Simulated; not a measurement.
# 1T-SnSe2 bilayer, AB: gap against applied field, fitted and tested on a withheld row

System: 1T-SnSe2 bilayer, AB, 4 Se and 2 Sn in the cell. Cell as run: a = 3.828, b = 3.828, c = 27.421 Å, angles 90.0, 90.0, 120.0°, 6 atoms. From the study “1T-SnSe2 bilayer (AB) in a perpendicular field”.

Method: plane-wave DFT, PBE-D3(BJ), built-in PAW; response to a field along the normal, atoms held. The program's warnings: xc potential rough in thin density. Semilocal functionals give gaps that are too small, and excitons are not included. Spin-orbit coupling is left out, which matters for the bands of elements this heavy.

The smaller of the gaps on the path and on the k-mesh, counted as 0 under 0.03 eV.

The table, with one value held back:

| applied field (V/Å) | gap (eV) |
| --- | --- |
| -0.05 | 0.4686 |
| 0 | 0.4732 |
| 0.05 | 0.4686 |
| 0.1 | 0.4560 |
| 0.2 | 0.4150 |
| 0.3 | ? |

Q: Fit the rows given and predict the gap at applied field = 0.3 V/Å.

**Law.** A field shifts band edges to first order where they sit on different layers and to second order through mixing, so the gap is fitted as a parabola in the field. In symbols, E_g = c0 + c1 F + c2 F², with gap in eV.

**Fit.** Least squares on 5 rows gives c0 = 0.472135, c1 = -0.011529 and c2 = -1.3785.

| applied field (V/Å) | computed | fit | computed − fit |
| --- | --- | --- | --- |
| -0.05 | 0.4686 | 0.46927 | -0.00067 |
| 0 | 0.4732 | 0.47214 | 0.00106 |
| 0.05 | 0.4686 | 0.46811 | 0.00049 |
| 0.1 | 0.4560 | 0.45720 | -0.00120 |
| 0.2 | 0.4150 | 0.41469 | 0.00031 |

The linear term is -0.0115 eV per V/Å and the quadratic one -1.38 eV per (V/Å)².

**Prediction.** At applied field = 0.3 V/Å the law predicts 0.34461 eV. The computed value is 0.3621 eV, 0.01749 above the prediction (5.1 % of it). The row lies beyond the fitted rows, so this is an extrapolation. The miss is 21 times the rms residual of the fit, 0.00082.

So the prediction fails: the law follows the fitted rows but not this one.

Measured cost of this study's runs, whether or not they are used above (PBE-D3(BJ), SnSe2, 6 atoms, k-mesh 12×12×1, cutoff 420 eV), all on 4 threads of Intel Xeon 6975P-C (Granite Rapids), shared host:

| run | runs | wall time |
| --- | --- | --- |
| SCF, bands and DOS | 2 | 20 to 23 s each |
| SCF and bands | 4 | 12 to 14 s each |

[Hosts, paths, dates, database ids (printed as entryN), source tags and the programs' standing remarks are cut or masked in the printed files.]

[Maps of the electrostatic potential energy from the program leave out the sawtooth potential of an applied field or a dipole correction, so their vacuum need not be flat; planar profiles and work functions include it.]
